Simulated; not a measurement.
# K on Sc(0001): change of the work function, part 2 of 5

Wanted: Δφ(θ) for K/Sc(0001), starting from the fcc site.

Plane-wave DFT, r2SCAN, built-in PAW.

So far, work function, upper face (eV): step 2 (the clean slab) 3.68.

**3. Adsorbate added, k-mesh 4×4×1, coverage 0.111 ML**

System of this step: K/Sc(0001). The cell holds 37 atoms: 36 Sc and 1 K. Cell: a = 9.930 Å, b = 9.930 Å, c = 29.247 Å, α = 90.0°, β = 90.0°, γ = 60.0°. Vacuum lies along c.

The clean slab as it ended is repeated in the plane and the adsorbate is set on one face; the cell's size fixes the coverage, and the k-mesh shrinks with it to keep the sampling density about even. Adsorbate and upper layers relax, since the dipole depends on the height.

Contents of input.yaml:

```yaml
crystal:
  lattice:
    - [9.93, 0.0, 0.0]
    - [4.965, 8.5996322595, 0.0]
    - [0.0, 0.0, 29.2469943085]
  atoms:
    - { symbol: Sc, position: [0.2222222222, 0.2222222222, 0.307723929] }
    - { symbol: Sc, position: [0.0, 0.0, 0.3979236252] }
    - { symbol: Sc, position: [0.2222222222, 0.2222222222, 0.4886627738] }
    - { symbol: Sc, position: [0.0, 0.0, 0.5753882813] }
    - { symbol: Sc, position: [0.2222222222, 0.5555555556, 0.307723929] }
    - { symbol: Sc, position: [0.0, 0.3333333333, 0.3979236252] }
    - { symbol: Sc, position: [0.2222222222, 0.5555555556, 0.4886627738] }
    - { symbol: Sc, position: [0.0, 0.3333333333, 0.5753882813] }
    - { symbol: Sc, position: [0.2222222222, 0.8888888889, 0.307723929] }
    - { symbol: Sc, position: [0.0, 0.6666666667, 0.3979236252] }
    - { symbol: Sc, position: [0.2222222222, 0.8888888889, 0.4886627738] }
    - { symbol: Sc, position: [0.0, 0.6666666667, 0.5753882813] }
    - { symbol: Sc, position: [0.5555555556, 0.2222222222, 0.307723929] }
    - { symbol: Sc, position: [0.3333333333, 0.0, 0.3979236252] }
    - { symbol: Sc, position: [0.5555555556, 0.2222222222, 0.4886627738] }
    - { symbol: Sc, position: [0.3333333333, 0.0, 0.5753882813] }
    - { symbol: Sc, position: [0.5555555556, 0.5555555556, 0.307723929] }
    - { symbol: Sc, position: [0.3333333333, 0.3333333333, 0.3979236252] }
    - { symbol: Sc, position: [0.5555555556, 0.5555555556, 0.4886627738] }
    - { symbol: Sc, position: [0.3333333333, 0.3333333333, 0.5753882813] }
    - { symbol: Sc, position: [0.5555555556, 0.8888888889, 0.307723929] }
    - { symbol: Sc, position: [0.3333333333, 0.6666666667, 0.3979236252] }
    - { symbol: Sc, position: [0.5555555556, 0.8888888889, 0.4886627738] }
    - { symbol: Sc, position: [0.3333333333, 0.6666666667, 0.5753882813] }
    - { symbol: Sc, position: [0.8888888889, 0.2222222222, 0.307723929] }
    - { symbol: Sc, position: [0.6666666667, 0.0, 0.3979236252] }
    - { symbol: Sc, position: [0.8888888889, 0.2222222222, 0.4886627738] }
    - { symbol: Sc, position: [0.6666666667, 0.0, 0.5753882813] }
    - { symbol: Sc, position: [0.8888888889, 0.5555555556, 0.307723929] }
    - { symbol: Sc, position: [0.6666666667, 0.3333333333, 0.3979236252] }
    - { symbol: Sc, position: [0.8888888889, 0.5555555556, 0.4886627738] }
    - { symbol: Sc, position: [0.6666666667, 0.3333333333, 0.5753882813] }
    - { symbol: Sc, position: [0.8888888889, 0.8888888889, 0.307723929] }
    - { symbol: Sc, position: [0.6666666667, 0.6666666667, 0.3979236252] }
    - { symbol: Sc, position: [0.8888888889, 0.8888888889, 0.4886627738] }
    - { symbol: Sc, position: [0.6666666667, 0.6666666667, 0.5753882813] }
    - { symbol: K, position: [0.1111111111, 0.1111111111, 0.692276071] }
kpoints:
  mp_grid: { grid: [4, 4, 1] }
hamiltonian:
  xc: r2scan
scf:
  occupations: { method: fermi_dirac, width: 0.1 }
  convergence: { dr2_threshold: 1.0e-08 }
efield:
  axis: 3
  dipole_correction: true
  ramp_position: 0.97
  ramp_width: 0.06
relax:
  f_tol: 0.02
  max_steps: 60
  constraints:
    - { sites: [0, 1, 4, 5, 8, 9, 12, 13, 16, 17, 20, 21, 24, 25, 28, 29, 32, 33] }
output:
  bader: true
  write_potential: true
  write_density: true
  volumetric_format: npy
```

Launch:

```bash
> dft run input.yaml --threads 8 --pin off --max-ram 12288MiB --backend cpu --events-out ev --progress --plain --runs-dir out
```

Numbers of over 12 decimals in the logs are rounded to 6 here.

The program printed:

```text
[...]
Crystal: 37 atoms, lattice volume = 2497.528 Å³
Basis set: ecut = 500 eV, 63323 PW (Γ), exchange–correlation on 300×300×864 points (64 copies of the dense FFT grid, shifted against one another)
Bands: 243, of which v1, the nominal top of the filled ones, is band 203 counted from 1 (202 counted from 0)
Symmetry: 6 space group operations
[...]
k-points: 4 of 16 (time reversal used)
[...]
SCF iter   1: F=—  HF=-78590.355480 eV  |F-HF|=—  |Δ(HF+E_count)|=         —  Δρ=8.25e-3  dr2=2.03e1  dr2_τ=1.10e-1  ethr=1.77e-3  p=0.856 e·Å  D=6.21e-2 V/Å  ΔV_dip=-1.81 eV  dr2_dipole=1.05e1  V_vac-E_F(+/−)=1.64/3.45 eV  ⟨swp⟩=14.5  Hψ=5143  notcnv=0
[...]
SCF iter  12: F=-78590.404481 eV  HF=-78590.404481 eV  |F-HF|=1.31e-9  |Δ(HF+E_count)|=   1.06e-8  Δρ=2.85e-7  dr2=6.15e-9  dr2_τ=9.82e-11  ethr=2.47e-12  p=0.659 e·Å  D=4.78e-2 V/Å  ΔV_dip=-1.40 eV  dr2_dipole=5.48e-12  V_vac-E_F(+/−)=2.35/3.75 eV  ⟨swp⟩=25.8  Hψ=9553  notcnv=0
SCF 1 converged in 12 iterations: F = -78590.404481 eV  dr2 = 6.15e-9
[...]
relax step   1: F+E_penalty+E_count = -78590.40448108 eV  Δ(F+E_penalty+E_count) = +0.000e0 eV  max|allowed force component| = 1.446e-1 eV/Å  Δτ_max = 0.0000 Å  (12 SCF iters, accepted)
[...]
SCF iter   1: F=—  HF=-78589.203898 eV  |F-HF|=—  |Δ(HF+E_count)|=         —  Δρ=2.62e-3  dr2=1.84e0  dr2_τ=2.70e0  ethr=6.25e-4  p=0.659 e·Å  D=4.78e-2 V/Å  ΔV_dip=-1.40 eV  dr2_dipole=3.90e-1  V_vac-E_F(+/−)=2.35/3.74 eV  ⟨swp⟩=1.0  Hψ=2815  notcnv=0
[...]
eigensolver tolerance schedule: the retry pair's looser diagonalisation over-reported the residual by 0.37 of it (diagonalisation noise at 0.10 of the residual, at the tolerance the schedule requests for it); recorded, not acted on — ethr = c·dr2/N_el stays at c = 1.0e-1
[...]
SCF iter   2: F=—  HF=-78590.444380 eV  |F-HF|=—  |Δ(HF+E_count)|=    1.24e0  Δρ=1.31e-3  dr2=9.67e-2  dr2_τ=7.13e-3  ethr=4.55e-4  p=0.653 e·Å  D=4.73e-2 V/Å  ΔV_dip=-1.38 eV  dr2_dipole=1.41e-2  V_vac-E_F(+/−)=2.37/3.75 eV  ⟨swp⟩=3.8  Hψ=2186  notcnv=0
[...]
SCF iter  12: F=-78590.449813 eV  HF=-78590.449813 eV  |F-HF|=4.37e-10  |Δ(HF+E_count)|=   2.15e-9  Δρ=9.66e-8  dr2=5.07e-10  dr2_τ=1.60e-11  ethr=2.47e-12  p=0.657 e·Å  D=4.76e-2 V/Å  ΔV_dip=-1.39 eV  dr2_dipole=4.09e-11  V_vac-E_F(+/−)=2.35/3.75 eV  ⟨swp⟩=10.0  Hψ=5382  notcnv=0
SCF 2 converged in 12 iterations: F = -78590.449813 eV  dr2 = 5.07e-10
[...]
relax step   2: F+E_penalty+E_count = -78590.44981263 eV  Δ(F+E_penalty+E_count) = -4.533e-2 eV  max|allowed force component| = 6.818e-2 eV/Å  Δτ_max = 0.0916 Å  (12 SCF iters, accepted)
SCF iter   1: F=—  HF=-78590.346328 eV  |F-HF|=—  |Δ(HF+E_count)|=         —  Δρ=6.43e-4  dr2=6.82e-2  dr2_τ=1.75e-1  ethr=2.90e-4  p=0.657 e·Å  D=4.76e-2 V/Å  ΔV_dip=-1.39 eV  dr2_dipole=1.17e-3  V_vac-E_F(+/−)=2.35/3.75 eV  ⟨swp⟩=2.2  Hψ=1514  notcnv=0
[...]
SCF iter  10: F=-78590.453978 eV  HF=-78590.453978 eV  |F-HF|=5.68e-10  |Δ(HF+E_count)|=   7.60e-9  Δρ=1.58e-7  dr2=3.08e-9  dr2_τ=3.99e-11  ethr=2.47e-12  p=0.654 e·Å  D=4.74e-2 V/Å  ΔV_dip=-1.39 eV  dr2_dipole=3.98e-12  V_vac-E_F(+/−)=2.36/3.75 eV  ⟨swp⟩=15.0  Hψ=7988  notcnv=0
SCF 3 converged in 10 iterations: F = -78590.453978 eV  dr2 = 3.08e-9
[...]
relax step   3: F+E_penalty+E_count = -78590.45397822 eV  Δ(F+E_penalty+E_count) = -4.166e-3 eV  max|allowed force component| = 2.519e-2 eV/Å  Δτ_max = 0.0187 Å  (10 SCF iters, accepted)
SCF iter   1: F=—  HF=-78590.425288 eV  |F-HF|=—  |Δ(HF+E_count)|=         —  Δρ=3.59e-4  dr2=1.88e-2  dr2_τ=4.58e-2  ethr=4.36e-5  p=0.654 e·Å  D=4.74e-2 V/Å  ΔV_dip=-1.39 eV  dr2_dipole=1.27e-4  V_vac-E_F(+/−)=2.36/3.75 eV  ⟨swp⟩=2.0  Hψ=1488  notcnv=0
[...]
SCF iter   9: F=-78590.454452 eV  HF=-78590.454452 eV  |F-HF|=1.21e-9  |Δ(HF+E_count)|=   1.03e-8  Δρ=2.30e-7  dr2=4.06e-9  dr2_τ=8.05e-11  ethr=2.47e-12  p=0.655 e·Å  D=4.74e-2 V/Å  ΔV_dip=-1.39 eV  dr2_dipole=7.82e-10  V_vac-E_F(+/−)=2.36/3.75 eV  ⟨swp⟩=11.2  Hψ=7373  notcnv=0
SCF 4 converged in 9 iterations: F = -78590.454452 eV  dr2 = 4.06e-9
[...]
relax step   4: F+E_penalty+E_count = -78590.45445246 eV  Δ(F+E_penalty+E_count) = -4.742e-4 eV  max|allowed force component| = 1.293e-2 eV/Å  Δτ_max = 0.0088 Å  (9 SCF iters, accepted)
NSCF: frozen V_eff on 4 k-points
[...]
SCF iter   2: F=-78590.454452 eV  HF=-78590.454452 eV  |F-HF|=1.75e-10  |Δ(HF+E_count)|=   1.95e-9  Δρ=1.60e-7  dr2=1.50e-9  dr2_τ=3.32e-11  ethr=1.00e-12  p=0.655 e·Å  D=4.74e-2 V/Å  ΔV_dip=-1.39 eV  dr2_dipole=2.12e-12  V_vac-E_F(+/−)=2.36/3.75 eV  ⟨swp⟩=8.5  Hψ=5509  notcnv=0
SCF 5 converged in 2 iterations: F = -78590.454452 eV  dr2 = 1.50e-9
[...]
SCF converged after 2 iterations
Free energy (F): -78590.454452 eV
[...]
Internal energy: -78587.825488 eV  (E = F + TS)
E sigma→0 (E₀):  -78589.139970 eV
Entropy (-TS):   -2.628964 eV (-71.053 meV/atom)
Fermi energy:    1.568741 eV
Dipole field:    D = 0.047424 V/Å  (p = 0.654551 e·Å, saw-weighted, corrected)
Work function:   Φ+ = 2.3593 eV   Φ− = 3.7463 eV
[...]
--- Forces (eV/Å), atoms counted from 1 ---
  atom   1  Sc    -0.00020531    -0.00011853     0.20321372
  atom   2  Sc    -0.02486608    -0.01435644    -0.20365774
  atom   3  Sc    -0.01103161    -0.00636910     0.00155331
  atom   4  Sc     0.00146077     0.00084337     0.00023889
  atom   5  Sc    -0.00138883     0.00080184     0.18138304
  atom   6  Sc    -0.00000000     0.02871287    -0.20365774
  atom   7  Sc    -0.00563500     0.00325337    -0.00707313
  atom   8  Sc     0.00000000    -0.00168675     0.00023889
  atom   9  Sc     0.00000000     0.00023707     0.20321372
  atom  10  Sc     0.01801345    -0.01040007    -0.18482241
  atom  11  Sc    -0.00000000     0.01273820     0.00155331
  atom  12  Sc    -0.00099318     0.00057342    -0.00125630
  atom  13  Sc     0.00000000    -0.00160368     0.18138304
  atom  14  Sc     0.02486608    -0.01435644    -0.20365774
  atom  15  Sc     0.00000000    -0.00650674    -0.00707313
  atom  16  Sc    -0.00146077     0.00084337     0.00023889
  atom  17  Sc     0.00138883     0.00080184     0.18138304
  atom  18  Sc     0.04226807     0.02440348    -0.18541900
  atom  19  Sc     0.00563500     0.00325337    -0.00707313
  atom  20  Sc    -0.00504055    -0.00291016     0.00082951
  atom  21  Sc     0.00156256    -0.00090214     0.19428144
  atom  22  Sc    -0.00000000    -0.04880696    -0.18541900
  atom  23  Sc     0.01120139    -0.00646712    -0.00293458
  atom  24  Sc    -0.00000000     0.00582032     0.00082951
  atom  25  Sc     0.00020531    -0.00011853     0.20321372
  atom  26  Sc    -0.00000000     0.02080014    -0.18482241
  atom  27  Sc     0.01103161    -0.00636910     0.00155331
  atom  28  Sc     0.00000000    -0.00114683    -0.00125630
  atom  29  Sc     0.00000000     0.00180429     0.19428144
  atom  30  Sc    -0.04226807     0.02440348    -0.18541900
  atom  31  Sc     0.00000000     0.01293425    -0.00293458
  atom  32  Sc     0.00504055    -0.00291016     0.00082951
  atom  33  Sc    -0.00156256    -0.00090214     0.19428144
  atom  34  Sc    -0.01801345    -0.01040007    -0.18482241
  atom  35  Sc    -0.01120139    -0.00646712    -0.00293458
  atom  36  Sc     0.00099318     0.00057342    -0.00125630
  atom  37  K      0.00000000     0.00000000     0.01157199
  max |Σ_I F_I| component: 5.82e-4 eV/Å
--- Band table (eV) ---
  k-point 0: bands = [... 199 lower, 1.4779, 1.5015, 1.5015, 1.5024, 1.6219, 1.6820, 1.6820, 1.6869, ... 36 higher]
  k-point 1: bands = [... 199 lower, 1.5184, 1.5336, 1.5554, 1.5604, 1.5759, 1.5849, 1.5871, 1.6284, ... 36 higher]
  k-point 2: bands = [... 199 lower, 1.5020, 1.5132, 1.5209, 1.5337, 1.5420, 1.5586, 1.6042, 1.6234, ... 36 higher]
  k-point 3: bands = [... 199 lower, 1.4635, 1.4805, 1.4970, 1.5427, 1.5767, 1.5953, 1.6014, 1.6125, ... 36 higher]
--- Relaxed structure (4 steps of the walk, 4 accepted, 0 SCFs on fresh bases) ---
  F+E_penalty+E_count = -78590.45445246 eV   max|allowed force component| = 1.293e-2 eV/Å
  atoms:
    - { symbol: Sc, position: [0.222222, 0.222222, 0.307723929] }
[...]
- { symbol: Sc, position: [0.223128, 0.223128, 0.486693] }
    - { symbol: Sc, position: [0.000644894, 0.000644894, 0.571675] }
    - { symbol: Sc, position: [0.222222, 0.555556, 0.307723929] }
    - { symbol: Sc, position: [1.1111112030448567e-11, 0.333333, 0.3979236252] }
    - { symbol: Sc, position: [0.221753, 0.555790, 0.489878] }
    - { symbol: Sc, position: [0.000644894, 0.332044, 0.571675] }
    - { symbol: Sc, position: [0.222222, 0.888889, 0.307723929] }
    - { symbol: Sc, position: [-2.2222168549745902e-11, 0.666667, 0.3979236252] }
    - { symbol: Sc, position: [0.223128, 0.887077, 0.486693] }
    - { symbol: Sc, position: [-0.000686086, 0.667010, 0.577210] }
    - { symbol: Sc, position: [0.555556, 0.222222, 0.307723929] }
    - { symbol: Sc, position: [0.333333, 1.1111101403313755e-11, 0.3979236252] }
    - { symbol: Sc, position: [0.555790, 0.221753, 0.489878] }
    - { symbol: Sc, position: [0.332044, 0.000644894, 0.571675] }
    - { symbol: Sc, position: [0.555556, 0.555556, 0.307723929] }
    - { symbol: Sc, position: [0.333333, 0.333333, 0.3979236252] }
    - { symbol: Sc, position: [0.555790, 0.555790, 0.489878] }
    - { symbol: Sc, position: [0.331744, 0.331744, 0.577071] }
    - { symbol: Sc, position: [0.555556, 0.888889, 0.307723929] }
    - { symbol: Sc, position: [0.333333, 0.666667, 0.3979236252] }
    - { symbol: Sc, position: [0.557138, 0.888098, 0.488115] }
    - { symbol: Sc, position: [0.331744, 0.669845, 0.577071] }
    - { symbol: Sc, position: [0.888889, 0.222222, 0.307723929] }
    - { symbol: Sc, position: [0.666667, -2.222223468803194e-11, 0.3979236252] }
    - { symbol: Sc, position: [0.887077, 0.223128, 0.486693] }
    - { symbol: Sc, position: [0.667010, -0.000686086, 0.577210] }
    - { symbol: Sc, position: [0.888889, 0.555556, 0.307723929] }
    - { symbol: Sc, position: [0.666667, 0.333333, 0.3979236252] }
    - { symbol: Sc, position: [0.888098, 0.557138, 0.488115] }
    - { symbol: Sc, position: [0.669845, 0.331744, 0.577071] }
    - { symbol: Sc, position: [0.888889, 0.888889, 0.307723929] }
    - { symbol: Sc, position: [0.666667, 0.666667, 0.3979236252] }
    - { symbol: Sc, position: [0.888098, 0.888098, 0.488115] }
    - { symbol: Sc, position: [0.667010, 0.667010, 0.577210] }
    - { symbol: K, position: [0.111111, 0.111111, 0.689946] }
--- Bader charges: 37 sites ---
  site symbol  charge [e]  shift [e] shared [e]
     0     Sc     -0.0036     0.0000    -0.1738
     1     Sc      0.5862     0.0000     0.1305
     2     Sc      0.7165     0.0000     0.1800
     3     Sc     -0.0028     0.0000    -0.4860
     4     Sc      0.0017     0.0000    -0.1712
     5     Sc      0.5863     0.0000     0.1305
     6     Sc      0.7101     0.0000     0.5117
     7     Sc     -0.0027     0.0000    -0.4860
     8     Sc     -0.0036     0.0000    -0.1738
     9     Sc      0.5883     0.0000     0.1514
    10     Sc      0.7165     0.0000     0.1800
    11     Sc     -0.2686     0.0000    -0.4159
    12     Sc      0.0017     0.0000    -0.1712
    13     Sc      0.5862     0.0000     0.1305
    14     Sc      0.7102     0.0000     0.5117
    15     Sc     -0.0027     0.0000    -0.4860
    16     Sc      0.0017     0.0000    -0.1712
    17     Sc      0.5275     0.0000     0.1045
    18     Sc      0.7101     0.0000     0.5117
    19     Sc      0.0341     0.0000    -0.0766
    20     Sc      0.0006     0.0000    -0.1732
    21     Sc      0.5275     0.0000     0.1045
    22     Sc      0.6606     0.0000     0.1888
    23     Sc      0.0342     0.0000    -0.0766
    24     Sc     -0.0036     0.0000    -0.1738
    25     Sc      0.5883     0.0000     0.1514
    26     Sc      0.7165     0.0000     0.1800
    27     Sc     -0.2686     0.0000    -0.4159
    28     Sc      0.0006     0.0000    -0.1732
    29     Sc      0.5274     0.0000     0.1044
    30     Sc      0.6606     0.0000     0.1887
    31     Sc      0.0342     0.0000    -0.0766
    32     Sc      0.0006     0.0000    -0.1732
    33     Sc      0.5883     0.0000     0.1514
    34     Sc      0.6606     0.0000     0.1888
    35     Sc     -0.2686     0.0000    -0.4160
    36      K      0.7273     0.0000     0.6897
  maxima off the nuclei: 33, with 11.3799 electrons
  on the straight line to a nucleus their density falls by 1.2e-3 to 8.0e-3 of itself; PAW files or a low cutoff
  can make one that falls by little (a run on other files and one at a higher cutoff tell): if they did, read the shared
  charge, to which what the maxima have on the atom's side is counted
  estimated error of the sums over rays = 9.9e-4 e
```

Wall time 7.7 min (8 threads of Arm Neoverse V2, shared host); peak memory 8.4 GiB; 58 min of CPU time.

Relaxation path:

| step | energy less that of the first step (eV) | largest force component (eV/Å) |
| --- | --- | --- |
| 1 | 0.0000 | 0.1446 |
| 2 | -0.0453 | 0.0682 |
| 3 | -0.0495 | 0.0252 |
| 4 | -0.0500 | 0.0129 |

The run keeps the 6 symmetry operations that it works with, so distortions that break them were not tested.

The atoms that moved most (Å):

| atom | dx | dy | dz | length |
| --- | --- | --- | --- | --- |
| Sc8 | 0.000 | -0.011 | -0.109 | 0.109 |
| Sc16 | -0.010 | 0.006 | -0.109 | 0.109 |
| Sc4 | 0.010 | 0.006 | -0.109 | 0.109 |
| K37 | 0.000 | 0.000 | -0.068 | 0.068 |
| Sc27 | -0.013 | 0.008 | -0.058 | 0.060 |
| Sc11 | 0.000 | -0.016 | -0.058 | 0.060 |
| Sc3 | 0.013 | 0.008 | -0.058 | 0.060 |
| Sc20 | -0.024 | -0.014 | 0.049 | 0.056 |

Final coordinates:

```
Sc K
1.0
     9.93000    0.00000    0.00000
     4.96500    8.59963    0.00000
     0.00000    0.00000   29.24699
Sc K
36 1
Direct
  0.22222 0.22222 0.30772
  0.00000 0.00000 0.39792
  0.22313 0.22313 0.48669
  0.00064 0.00064 0.57168
  0.22222 0.55556 0.30772
  0.00000 0.33333 0.39792
  0.22175 0.55579 0.48988
  0.00064 0.33204 0.57168
  0.22222 0.88889 0.30772
  0.00000 0.66667 0.39792
  0.22313 0.88708 0.48669
  0.99931 0.66701 0.57721
  0.55556 0.22222 0.30772
  0.33333 0.00000 0.39792
  0.55579 0.22175 0.48988
  0.33204 0.00064 0.57168
  0.55556 0.55556 0.30772
  0.33333 0.33333 0.39792
  0.55579 0.55579 0.48988
  0.33174 0.33174 0.57707
  0.55556 0.88889 0.30772
  0.33333 0.66667 0.39792
  0.55714 0.88810 0.48812
  0.33174 0.66984 0.57707
  0.88889 0.22222 0.30772
  0.66667 0.00000 0.39792
  0.88708 0.22313 0.48669
  0.66701 0.99931 0.57721
  0.88889 0.55556 0.30772
  0.66667 0.33333 0.39792
  0.88810 0.55714 0.48812
  0.66984 0.33174 0.57707
  0.88889 0.88889 0.30772
  0.66667 0.66667 0.39792
  0.88810 0.88810 0.48812
  0.66701 0.66701 0.57721
  0.11111 0.11111 0.68995
```

This step gave:

- energy at zero smearing: -78589.1400 eV
- work function, upper face: 2.359 eV
- work function, lower face: 3.746 eV
- dipole along the normal: 0.6546 e·Å
- step between the vacuum levels: -1.387 eV

Running mean over 2.638 Å of the planar mean; the ramp of the sawtooth is left out. The electron's electrostatic potential energy less the Fermi level by z:

| z (Å) | electron's electrostatic potential energy less the Fermi level (eV) |
| --- | --- |
| 3.5 | 3.74 |
| 4.0 | 3.74 |
| 4.5 | 3.73 |
| 5.0 | 3.71 |
| 5.5 | 3.64 |
| 6.0 | 3.47 |
| 6.5 | 3.02 |
| 7.0 | 1.91 |
| 7.5 | -0.488 |
| 8.0 | -3.54 |
| 8.5 | -5.25 |
| 9.0 | -5.62 |
| 9.5 | -5.47 |
| 10.0 | -5.29 |
| 10.5 | -5.20 |
| 11.0 | -5.18 |
| 11.5 | -5.20 |
| 12.0 | -5.23 |
| 12.5 | -5.23 |
| 13.0 | -5.21 |
| 13.5 | -5.19 |
| 14.0 | -5.18 |
| 14.5 | -5.23 |
| 15.0 | -5.45 |
| 15.5 | -5.70 |
| 16.0 | -5.65 |
| 16.5 | -5.59 |
| 17.0 | -5.51 |
| 17.5 | -4.74 |
| 18.0 | -2.52 |
| 18.5 | 0.284 |
| 19.0 | 1.78 |
| 19.5 | 2.17 |
| 20.0 | 2.16 |
| 20.5 | 2.04 |
| 21.0 | 1.99 |
| 21.5 | 2.10 |
| 22.0 | 2.26 |
| 22.5 | 2.33 |
| 23.0 | 2.35 |
| 23.5 | 2.35 |
| 24.0 | 2.36 |
| 24.5 | 2.36 |
| 25.0 | 2.36 |
| 25.5 | 2.36 |
| 26.0 | 2.36 |

The relaxation took 4 steps and lowered the energy by 0.050 eV; the largest force on the free atoms ends at 0.013 eV/Å.

The covered face has 2.36 eV, -1.32 eV against the clean one; the bare back face has moved by -0.00 eV, a measure of how thin the slab is.

(Continued in part 3 of 5.)

[Logs are printed without paths, hosts, clocks, repeated set-up lines and the standing remarks that a program may print on its own settings, such as how far it seeks lower states.]

[Hosts, paths, dates, database ids (printed as entryN), source tags and the programs' standing remarks are cut or masked in the printed files.]

[Maps of the electrostatic potential energy from the program leave out the sawtooth potential of an applied field or a dipole correction, so their vacuum need not be flat; planar profiles and work functions include it.]
